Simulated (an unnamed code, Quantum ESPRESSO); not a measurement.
## GaAs [001], zinc blende: pulling along c

The c axis is held at a set length while the cell relaxes sideways. How do the lateral strain and the stress follow? The strained cell has c along the load; unstrained it is a = 4.0017 Å, b = 4.0017 Å, c = 5.6593 Å, α = 90.00°, β = 90.00°, γ = 90.00°, with 4 atoms.

Calculated with the unnamed code, PBEsol, PAW files of the set soft_1, cutoff 600 eV, Fermi–Dirac smearing 0.02 eV, k-mesh 7×7×5, no spin polarisation, no spin-orbit coupling.

Relaxed positions at 0 %:

```
atom       x       y       z
  As  0.5000  0.0000  0.7500
  As  0.0000  0.5000  0.2500
  Ga  0.0000  0.0000  0.0000
  Ga  0.5000  0.5000  0.5000
```

```csv
ε_c (%),a (Å),c (Å),ε_a (%),"σ (GPa, tension positive)"
−3,4.0419,5.4895,1.003,−2.15
−2,4.0283,5.5461,0.664,−1.43
0,4.0025,5.6593,0.019,0.10
1,3.9906,5.7159,−0.278,0.91
2,3.9791,5.7725,−0.566,1.74
3,3.9680,5.8291,−0.843,2.59
```

**Question.** Fit both responses and give the free strain and the stress at −1 %, a row left out above.

Least squares with y = y0 + y1 ε + y2 ε² (ε in %) gives ε_a = 0.022 + (−0.3076) ε + (0.0066) ε² and σ = 0.10 + (0.791) ε + (0.013) ε² GPa. The linear terms put the ratio of free to applied strain at −0.308 and the Young modulus at 79 GPa.

At −1 % the free strain comes out as 0.336 %. The run itself gives 0.326 %, so the estimate misses by 0.010 %, more than the largest misfit of the fitted rows (0.003 %).

The stress comes out as −0.67 GPa. The run itself gives −0.69 GPa, so the estimate misses by 0.02 GPa, more than the largest misfit of the fitted rows (0.00 GPa).

Along a cube axis ν = C12/(C11 + C12) and Y = (C11 − C12)(C11 + 2C12)/(C11 + C12), so C11 = Y(1 − ν)/[(1 + ν)(1 − 2ν)] = 109 GPa and C12 = 48 GPa.

The positive ε² term means that the crystal stiffens in tension.

The same fit over all rows at other levels or in other programs gives the strain ratio = −0.309 with PBEsol (Quantum ESPRESSO, GBRV) and −0.308 with PBEsol (Quantum ESPRESSO, PseudoDojo).

Measured cost of this study's runs, whether or not they are used above (PBEsol, GaAs), on shared hosts:

| program | run | atoms | k-mesh | cutoff | hardware | runs | wall time |
| --- | --- | --- | --- | --- | --- | --- | --- |
| unnamed code | cell relaxation | 2 | 9×9×9 | 600 eV | 4 threads of Arm Neoverse V1 | 1 | 5 s |
| unnamed code | cell relaxation and bands | 4 | 7×7×5 | 600 eV | 4 threads of Arm Neoverse V1 | 7 | 18 to 26 s each |

[Logs are printed without paths, hosts, clocks, repeated set-up lines and the standing remarks that a program may print on its own settings, such as how far it seeks lower states.]

[This study's Quantum ESPRESSO runs used version 7.5.]
